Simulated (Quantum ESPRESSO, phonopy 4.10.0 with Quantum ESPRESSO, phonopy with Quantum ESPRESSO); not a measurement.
## WS2: vibrational entropy S against temperature, fitted and tested on a withheld row

System: WS2, 1 W and 2 S in the cell. Cell as run: a = 3.137, b = 3.137, c = 18.140 Å, angles 90.0, 90.0, 120.0°, 3 atoms.

Method: DFT PBEsol+D3, plane waves, GBRV ultrasoft pseudopotentials (phonopy 4.10.0 with Quantum ESPRESSO 7.5). Settings shared by all rows: X PBEsol+D3, P GBRV ultrasoft, cutoff 40 Ry, smearing width 0.002 Ry, 3×3×1 k-mesh, own relaxed cell on, 3×3×1 supercell, displacement 0.02 Å, n displaced cells 3. Values taken over the cell's volume include its vacuum. These are harmonic frequencies at zero temperature: anharmonic shifts and linewidths and thermal expansion are left out. Spin-orbit coupling is left out, which can matter for the heavy elements here. The sheet is repeated along c with vacuum between and no cut of the Coulomb interaction; the bending branch near Γ is rough.

Harmonic thermodynamic functions per atom, summed by phonopy over a mesh off the zone centre; melting is ignored.

Results; the value marked ? is withheld:

```csv
temperature (K),vibrational entropy S (J/mol-atom/K)
0,0.00
50,1.81
100,5.82
200,15.00
300,22.88
400,29.18
500,34.33
600,?
700,42.35
800,45.58
900,48.46
1000,51.04
```

Q: Fit the rows given and predict the vibrational entropy S at temperature = 600 K.

**Law.** At high temperature the harmonic entropy is S = 3R [ln(T/θ₀) + 1] + b/T², with kθ₀ the geometric mean of ħω, so S − 3R ln T is a straight line in 1/T² (3R = 24.943 J/(mol K), T in K). Only rows from 300 K up are used. In symbols, S − 3R ln T = c0 + c1 (10⁴/T²), with vibrational entropy S in J/mol-atom/K.

**Fit.** Least squares on 7 rows: the means are 0.0388556 for 10⁴/T² and -120.719 for S − 3R ln T; the sums about the means are Sxx = 0.00819644 and Sxy = 0.151853. So c1 = Sxy/Sxx = 18.5267 and c0 = -120.719 − c1 × 0.0388556 = -121.439.

```csv
temperature (K),10⁴/T²,S − 3R ln T,computed,fit,computed − fit
300,0.11111,-119.3917,22.88,22.891,-0.011
400,0.0625,-120.2675,29.18,29.166,0.014
500,0.04,-120.6835,34.33,34.316,0.014
700,0.020408,-121.0562,42.35,42.345,0.005
800,0.015625,-121.1569,45.58,45.587,-0.007
900,0.012346,-121.2149,48.46,48.465,-0.005
1000,0.01,-121.2629,51.04,51.049,-0.009
```

The intercept is 3R (1 − ln θ₀), so θ₀ = exp(1 − c0/3R) = 354 K, or 246 cm⁻¹.

**Prediction.** At temperature = 600 K, 10⁴/T² = 0.027778, the fit gives S − 3R ln T = -120.9244, so the law predicts 38.637 J/mol-atom/K. The computed value is 38.64 J/mol-atom/K, within one unit of its last digit of the prediction. The row lies between fitted rows, so this is an interpolation.

The run (Quantum ESPRESSO, forces on displaced supercells, PBEsol+D3, WS2, 3 atoms in the unit cell, k-mesh 3×3×1, supercell 3×3×1) took 58 min on 4 threads of Arm Neoverse N1, shared host.

[Host names and launcher messages were left out of these logs when they were recorded.]

[Logs are printed without paths, hosts, clocks, repeated set-up lines and the standing remarks that a program may print on its own settings, such as how far it seeks lower states.]

[Hosts, paths, dates, database ids (printed as entryN), source tags and the programs' standing remarks are cut or masked in the printed files.]
